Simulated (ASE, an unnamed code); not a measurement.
# Molecular dynamics of MgF2(100) slab (72 atoms), part 2 of 2

Wanted: a short trajectory of MgF2(100) slab (72 atoms) with its pair distributions.

unnamed code; Kohn-Sham DFT, LDA, PAW (set soft_2), plane waves.

The cell: 24 Mg and 48 F. Only the Γ point is sampled, in a cell whose shortest periodic width is 9 Å.

So far. Step 3 (Dynamics at 600 K): Over the second half of 276 fs the temperature averages 656 K with swings of 54 K r.m.s. The conserved energy stays within 0.046 meV/atom, peak to peak. From first frame to last F has the largest mean square displacement, 0.047 Å² at the end; the farthest move is 0.73 Å. The run spans 0.28 ps, too short for its means to be equilibrium values.

## Step 4: Distances and neighbours late in the run

The g(r) is a mean over the second half; what follows it is taken at the last frame.

Bonds before and after, by the cutoffs listed below:

```csv
pair,bonds before,bonds after,mean before (Å),mean after (Å),spread before (Å),spread after (Å)
F-Mg,132,132,1.992,1.990,0.102,0.116
```

Mean of 14 frames; normalised to the volume that the atoms fill. g(r), total and by pair (bins of 0.2 Å):

```csv
r (Å),total,F-F,F-Mg,Mg-Mg
1.70,0.23,0.00,0.52,0.00
1.90,2.85,0.00,6.40,0.00
2.10,1.63,0.00,3.67,0.00
2.30,0.29,0.25,0.40,0.00
2.50,0.50,1.09,0.04,0.00
2.70,1.19,2.68,0.00,0.00
2.90,1.55,3.20,0.01,1.14
3.10,0.97,1.61,0.08,1.97
3.30,0.58,0.67,0.45,0.70
3.50,1.27,0.34,1.58,3.72
3.70,1.00,0.18,1.37,2.81
3.90,0.74,0.70,0.87,0.35
4.10,0.84,0.45,1.44,0.03
4.30,0.54,0.35,0.83,0.10
4.50,1.07,0.97,1.19,1.02
4.70,1.49,1.16,1.97,0.97
4.90,0.97,1.39,0.77,0.11
5.10,0.80,1.64,0.16,0.04
5.30,0.69,0.93,0.46,0.64
5.50,1.13,0.96,0.85,2.90
5.70,1.01,0.79,0.91,2.25
5.90,0.80,0.50,1.22,0.39
6.10,0.58,0.38,0.79,0.56
6.30,0.39,0.38,0.42,0.33
6.50,0.65,0.93,0.43,0.41
6.70,0.70,0.85,0.68,0.16
6.90,0.87,0.64,1.30,0.10
7.10,1.06,1.09,1.15,0.66
```

Bonds by pair of elements; cutoffs follow the first minimum of g(r), held within bounds set by covalent radii, and pairs that aren't listed don't count as bonded:

```csv
pair A-B,cutoff (Å),bonds,mean length (Å),spread (Å),shortest (Å),B about A,A about B
F-Mg,2.63,132,1.99,0.116,1.73,2.75,5.5
```

How many atoms have how many bonded neighbours:

```csv
element,mean,2,3,5,6
F,2.75,12,36,0,0
Mg,5.5,0,0,12,12
```

Bond angles, per cent of each kind in bins of 5°:

```csv
angle (°),F-Mg-F,Mg-F-Mg
65–70,0.3,0.0
70–75,3.3,0.0
75–80,7.0,0.0
80–85,12.0,0.0
85–90,15.0,0.0
90–95,15.7,5.8
95–100,13.3,14.2
100–105,8.3,12.5
105–110,3.7,5.8
110–115,1.3,2.5
115–120,0.0,4.2
120–125,0.0,10.8
125–130,0.0,17.5
130–135,0.0,20.0
135–140,0.0,4.2
140–145,0.0,0.8
145–150,0.3,1.7
150–155,0.0,0.0
155–160,1.7,0.0
160–165,2.3,0.0
165–170,3.7,0.0
170–175,6.0,0.0
175–180,6.0,0.0
```

Bond angles (no mean is given where the spread exceeds 20°):

```csv
angle,count,mean (°),spread (°)
F-Mg-F,300,-,-
Mg-F-Mg,120,118,14.9
```

Bond length by coordination (bonds to H left out):

```csv
element,coordination,atoms,mean bond length (Å)
F,2,12,1.96
F,3,36,2.00
Mg,5,12,1.99
Mg,6,12,1.99
```

First main peaks of g(r), for some of the pairs, lie near 2.86 Å (F-F) and 1.97 Å (F-Mg). Counting bonds as in the table, 75 % of F atoms have 3 and 50 % of Mg atoms have 5 and as many 6 bonded neighbours. Bonds at F atoms with 2 neighbours average 1.96 Å, against 2.00 Å at those with 3.

## Step 5: Single point at the last frame

The last frame is solved again with fuller output, to read the electronic structure of a thermally displaced geometry.

Contents of input.yaml:

```yaml
crystal:
  lattice:
    - [9.156, 0.0, 0.0]
    - [0.0, 9.242, 0.0]
    - [0.0, 0.0, 18.75217]
  atoms:
    - { symbol: Mg, position: [0.00838, 0.49837, 0.31221] }
    - { symbol: Mg, position: [0.16425, 0.26734, 0.43315] }
    - { symbol: F, position: [0.00612, 0.34844, 0.38659] }
    - { symbol: F, position: [0.99317, 0.17782, 0.48172] }
    [... 62 atom lines left out ...]
    - { symbol: Mg, position: [0.64764, 0.01655, 0.57375] }
    - { symbol: Mg, position: [0.8362, 0.7411, 0.68284] }
    - { symbol: F, position: [0.65715, 0.88116, 0.65276] }
    - { symbol: F, position: [0.66156, 0.67722, 0.73103] }
    - { symbol: F, position: [0.83174, 0.59912, 0.61239] }
    - { symbol: F, position: [0.81321, 0.90113, 0.51693] }
kpoints:
  mp_grid: { grid: [1, 1, 1] }
hamiltonian:
  xc: lda
scf:
  occupations: { method: fixed }
output:
  forces: true
  populations: intrinsic
  dos:
    method: { smearing: { sigma: 0.15 } }
    de: 0.1
    projected: { site_lists: { F: [F], Mg: [Mg] } }
  eigenvalues: true
  write_density: true
  write_potential: true
  volumetric_format: npy
  elf: true
```

Run with:

```console
$ dft run input.yaml --threads 4 --pin off --max-ram 8192MiB --backend cpu --events-out ev --progress --plain --runs-dir out
```

Numbers of over 12 decimals in the logs are rounded to 6 here.

The program printed:

```text
[...]
Crystal: 72 atoms, lattice volume = 1586.804 Å³
Basis set: ecut = 420 eV, 31075 PW (Γ)
Bands: 360, of which v1, the nominal top of the filled ones, is band 288 counted from 1 (287 counted from 0)
Symmetry: 1 space group operations
[...]
k-points: 1
[...]
SCF iter   1: F=—  HF=-83847.417139 eV  |F-HF|=—  |Δ(HF+E_count)|=         —  Δρ=1.38e-2  dr2=2.05e0  ethr=1.77e-3  ⟨swp⟩=5.0  Hψ=1206  notcnv=0  defer=70
[...]
SCF iter   8: F=-83846.709225 eV  HF=-83846.709225 eV  |F-HF|=3.87e-8  |Δ(HF+E_count)|=   4.71e-7  Δρ=2.81e-6  dr2=5.66e-8  ethr=1.74e-11  ⟨swp⟩=26.0  Hψ=3676  notcnv=0
SCF 1 converged in 8 iterations: F = -83846.709225 eV  dr2 = 5.66e-8
[...]
WARN: The output density's exchange-correlation potential varies sharply where the density is thin. Do not read a vacuum level from v_tot or v_xc, or from such a field of the output density. On a cell that repeats whose density bears no net charge and no dipole along the vacuum's axis use v_es (v_loc + v_h of the components); [...]
SCF converged after 8 iterations
Free energy (F): -83846.709225 eV
[...]
Internal energy: -83846.709225 eV  (E = F + TS)
E sigma→0 (E₀):  -83846.709225 eV
Fermi energy:    -2.529156 eV
[...]
--- Forces (eV/Å), atoms counted from 1 ---
  atom   1  Mg    -1.55896317    -1.13040086    -0.16198455
  atom   2  Mg    -0.46408612    -1.47661239     0.74620541
  atom   3  F     -0.63182764     0.96393163    -0.96055088
  atom   4  F      0.15901407    -1.10233919     0.32998037
  atom   5  F     -0.57879501     0.94969654     0.36606368
  atom   6  F      0.86449676     1.23706983     0.39413994
  atom   7  Mg    -0.78585177    -1.17629669    -0.81618871
  atom   8  Mg     0.52091836     0.53563650     0.75937156
  atom   9  F     -0.10594683     0.84253909    -0.86491260
  atom  10  F     -1.42876139    -0.22780954     0.57018202
  atom  11  F      0.21405424    -0.39217564    -0.81684352
  atom  12  F      1.60927980     0.50795192     0.57482854
  atom  13  Mg    -0.41696219    -1.58380336    -0.03531216
  atom  14  Mg    -0.06413707     0.02648190     0.48181615
[...]
atom  71  F     -0.36100780    -0.02418778    -0.59641468
  atom  72  F     -0.33252125    -0.41945769    -0.15870312
  max |Σ_I F_I| component: 1.03e-3 eV/Å
--- Band table (eV) ---
[...]
--- intrinsic populations: 72 sites ---
  site symbol       q [e]
     0     Mg      8.3338
     1     Mg      8.3600
     2      F      7.8236
[...]
71      F      7.8221
  spilling = -0.000000 (of n_electrons = 576.000000)
```

Run time: 21 s. Hardware: 4 threads of Arm Neoverse V1, shared host; peak memory 1.7 GiB; 78 s of CPU time.

The program notes that the exchange-correlation potential is rough where the density is thin.

Numbers from this run:

| Property | Result |
| --- | --- |
| free energy | -83846.7092 eV |
| free energy per atom | -1164.5376 eV/atom |
| SCF cycles | 8 |
| r.m.s. force component | 0.8822 eV/Å |
| longest force | 5.054 eV/Å |
| Fermi energy | -2.529 eV |
| gap (highest filled to lowest empty level) | 4.946 eV |

Neighbours are counted within 2.63 Å (F-Mg), the cutoffs taken from the dynamics.

Length of the force by element and coordination:

```csv
element,coordination,atoms,mean length of the force (eV/Å),spread,least,most
F,all,48,1.17,0.599,0.240,3.40
F,2,12,1.37,0.463,0.524,2.30
F,3,36,1.10,0.623,0.240,3.40
Mg,all,24,1.67,0.877,0.412,5.05
Mg,5,12,1.95,1.04,0.833,5.05
Mg,6,12,1.39,0.543,0.412,2.23
```

Intrinsic-atomic-orbital charges by element and coordination:

```csv
element,coordination,atoms,mean charge (e),spread,least,most
F,all,48,-0.827,0.0105,-0.851,-0.817
F,2,12,-0.845,0.004,-0.851,-0.840
F,3,36,-0.822,0.0024,-0.827,-0.817
Mg,all,24,1.65,0.0167,1.63,1.68
Mg,5,12,1.67,0.004,1.67,1.68
Mg,6,12,1.64,0.0025,1.63,1.64
```

Density of states as counts of states in windows of 1 eV (from the Fermi level), total and the larger projections:

```csv
from (eV),to (eV),total,F p
-10,-7,0.0,0.0
-7,-6,0.1,0.1
-6,-5,15.6,14.5
-5,-4,47.5,45.0
-4,-3,62.7,60.9
-3,-2,78.7,77.4
-2,-1,62.7,61.9
-1,0,19.8,19.6
0,1,0.8,0.7
1,4,0.0,0.0
4,5,1.6,0.0
```

With fixed occupations the program's Fermi level is the highest filled level; weight inside the gap is the broadening of levels at its edges.

Between -26 and -10 eV lie 96 more states.

The stored curve holds about 384 of the 576 electrons; the rest, give or take the few that broadening carries across the Fermi level, lie in deeper levels below its range.

The levels nearest the highest filled one (over half full), pooled over k-points and spins:

```csv
level less the highest filled one (eV),occupation
-0.769,2
-0.681,2
-0.635,2
-0.512,2
-0.295,2
0,2
4.95,0
5.40,0
6.53,0
6.56,0
6.95,0
7.07,0
```

Planar average of the electrostatic potential energy along the normal, with the Fermi level as zero, after a running mean with a triangular window 4 Å wide at its base:

```csv
height (Å),potential energy (eV)
0.0,8.46
0.6,8.47
1.0,8.47
1.6,8.48
2.2,8.48
2.6,8.42
3.2,7.99
3.7,7.25
4.2,5.57
4.8,3.28
5.3,1.60
5.9,-0.19
6.4,-1.19
6.9,-1.49
7.5,-1.49
7.9,-1.34
8.5,-1.01
9.1,-0.79
9.5,-0.79
10.1,-0.92
10.7,-1.25
11.1,-1.42
11.7,-1.50
12.2,-1.36
12.7,-0.53
13.3,1.16
13.8,2.84
14.4,5.22
14.9,7.02
15.4,7.82
16.0,8.31
16.4,8.40
17.0,8.42
17.6,8.44
18.0,8.44
18.6,8.45
```

Electrostatic potential energy in the cb plane at fractional x = 0.331, with atoms of Mg and F within 0.2 Å of it. With pseudopotentials it is smooth inside the atoms' cores, unlike the true potential.

Values in eV, 11 rows by 16 columns, each cell a mean:
```
  6   6   6   5  -8 -19  -1   4  -8 -19 -17   5   6   6   6   6
  6   6   6   6   4  -1 -35   3   3  -2 -25   3   5   6   6   6
  6   6   6   6   5   4  -9   0   4   3   0  -2   5   6   6   6
  6   6   5   4   2   2   3 -28  -7   1   1 -31  -3   6   6   6
  6   6   5   3  -9 -14   3  -8 -11 -14   3  -3   5   6   6   6
  6   6   6   4 -20 -31   2   4 -20 -28   2   5   6   6   6   6
  6   6   6   5  -1  -9 -20   3  -2 -10 -22   3   5   5   6   6
  6   6   6   6   5  -1 -24   2   4   0 -15   2   5   6   6   6
  6   6   6   5   4   3   2  -7   3   4   2 -14  -1   6   6   6
  6   6   6   4  -1  -3   3 -32  -6  -3   3 -19  -4   6   6   6
  6   6   6   4 -16 -31   2   1 -18 -30   3   6   6   6   6   6
```
Columns run along c (18.8 Å; values clipped at the 3rd and 97th percentile), rows up along b (9.2 Å). Atoms in or near the plane, at fractional coordinates: Mg at (0.32, 0.50), F at (0.39, 0.35), F at (0.47, 0.14), Mg at (0.56, 0.51), F at (0.64, 0.36), F at (0.73, 0.16), Mg at (0.32, 0.01), F at (0.40, 0.84), F at (0.48, 0.65), Mg at (0.57, 0.01), F at (0.64, 0.89), F at (0.73, 0.66).

Valence density in the cb plane at fractional x = 0.331, with atoms of Mg and F within 0.2 Å of it. It is the smooth field of the valence electrons, not physical close to the nuclei.

Values in units of 1e0 e/Å³, 11 rows by 16 columns, each cell a mean:
```
0.0 0.0 0.0 0.0 0.6 2.5 0.5 0.1 0.6 2.0 2.7 0.1 0.0 0.0 0.0 0.0
0.0 0.0 0.0 0.0 0.0 0.4 5.9 0.2 0.0 0.6 4.0 0.1 0.0 0.0 0.0 0.0
0.0 0.0 0.0 0.0 0.0 0.1 1.3 0.4 0.1 0.1 0.2 0.6 0.1 0.0 0.0 0.0
0.0 0.0 0.0 0.0 0.0 0.0 0.1 5.1 1.2 0.0 0.1 5.8 1.0 0.0 0.0 0.0
0.0 0.0 0.0 0.0 0.4 1.2 0.1 1.4 1.0 1.2 0.1 0.9 0.2 0.0 0.0 0.0
0.0 0.0 0.0 0.0 2.8 7.8 0.1 0.0 3.1 6.3 0.2 0.0 0.0 0.0 0.0 0.0
0.0 0.0 0.0 0.0 0.1 0.7 3.3 0.1 0.1 0.8 3.6 0.1 0.0 0.0 0.0 0.0
0.0 0.0 0.0 0.0 0.0 0.6 4.0 0.1 0.0 0.4 2.3 0.1 0.0 0.0 0.0 0.0
0.0 0.0 0.0 0.0 0.0 0.0 0.2 1.2 0.2 0.0 0.1 2.4 0.8 0.0 0.0 0.0
0.0 0.0 0.0 0.0 0.0 0.1 0.1 5.6 0.7 0.1 0.1 3.8 1.3 0.0 0.0 0.0
0.0 0.0 0.0 0.0 1.9 7.4 0.1 0.5 2.6 7.6 0.1 0.1 0.1 0.0 0.0 0.0
```
Columns run along c (18.8 Å), rows up along b (9.2 Å). Atoms in or near the plane, at fractional coordinates: Mg at (0.32, 0.50), F at (0.39, 0.35), F at (0.47, 0.14), Mg at (0.56, 0.51), F at (0.64, 0.36), F at (0.73, 0.16), Mg at (0.32, 0.01), F at (0.40, 0.84), F at (0.48, 0.65), Mg at (0.57, 0.01), F at (0.64, 0.89), F at (0.73, 0.66).

Mean intrinsic-atomic-orbital charges: F -0.83, Mg +1.65 e. The potential slopes across the vacuum by 0.018 eV/Å: the slab bears a dipole, and with periodic images along the normal there is no flat vacuum level to read.

The surroundings of Mg20, which bears the longest force among the free atoms, nearest first, numbered as they follow in the input and with coordinates relative to it.

```csv
atom,x,y,z,distance (Å),bonds,intrinsic-atomic-orbital charge (e),Fx,Fy,Fz (eV/Å)
Mg20,0.00,0.00,0.00,0.00,5,1.68,1.62,-1.82,-0.03
F21,-1.23,0.86,-0.98,1.79,3,-0.82,-2.14,0.79,-0.48
F34,1.54,-1.00,0.50,1.90,2,-0.84,0.65,0.60,0.36
F22,-1.41,-1.01,0.81,1.91,2,-0.84,-0.14,0.91,-0.50
F23,-0.01,-1.30,-1.59,2.06,3,-0.82,-0.26,0.15,0.39
F33,1.59,0.94,-0.93,2.07,3,-0.82,0.43,-0.12,0.53
Mg8,-2.91,-0.33,-0.22,2.94,5,1.67,0.52,0.54,0.76
Mg32,3.19,-0.09,-0.11,3.20,5,1.67,0.00,-1.25,-0.51
```

The column of bonds counts only the pairs F-Mg within 2.63 Å; other neighbours, such as metal atoms beside each other in a compound, aren't counted, and periodic images can show an atom twice.

## Step 6: What came out

| Item | Value |
| --- | --- |
| mean temperature, second half | 655.8 K |
| temperature swing, second half | 53.96 K |
| slope of the conserved energy against time, by least squares | -0.0042 meV/atom/ps |
| free energy per atom | -1164.5376 eV/atom |
| r.m.s. force component | 0.8822 eV/Å |
| gap (highest filled to lowest empty level) | 4.946 eV |
| wall time of the 3 DFT runs | 28 min |

Over the second half of 276 fs the temperature averages 656 K with swings of 54 K r.m.s. The conserved energy stays within 0.046 meV/atom, peak to peak. The run spans 0.28 ps, too short for its means to be equilibrium values. Counting bonds as in the table, 75 % of F atoms have 3 and 50 % of Mg atoms have 5 and as many 6 bonded neighbours. Between filled and empty levels lie 4.95 eV at Γ alone; the mesh holds the band edges only if they fold onto it, so the gap at this level can be narrower or closed, and states at the surface or the caps may set it.

What to keep in mind: The slab bears a dipole and has periodic images along its normal, so a spurious field crosses the vacuum.

[Logs are printed without paths, hosts, clocks, repeated set-up lines and the standing remarks that a program may print on its own settings, such as how far it seeks lower states.]

[Hosts, paths, dates, database ids (printed as entryN), source tags and the programs' standing remarks are cut or masked in the printed files.]
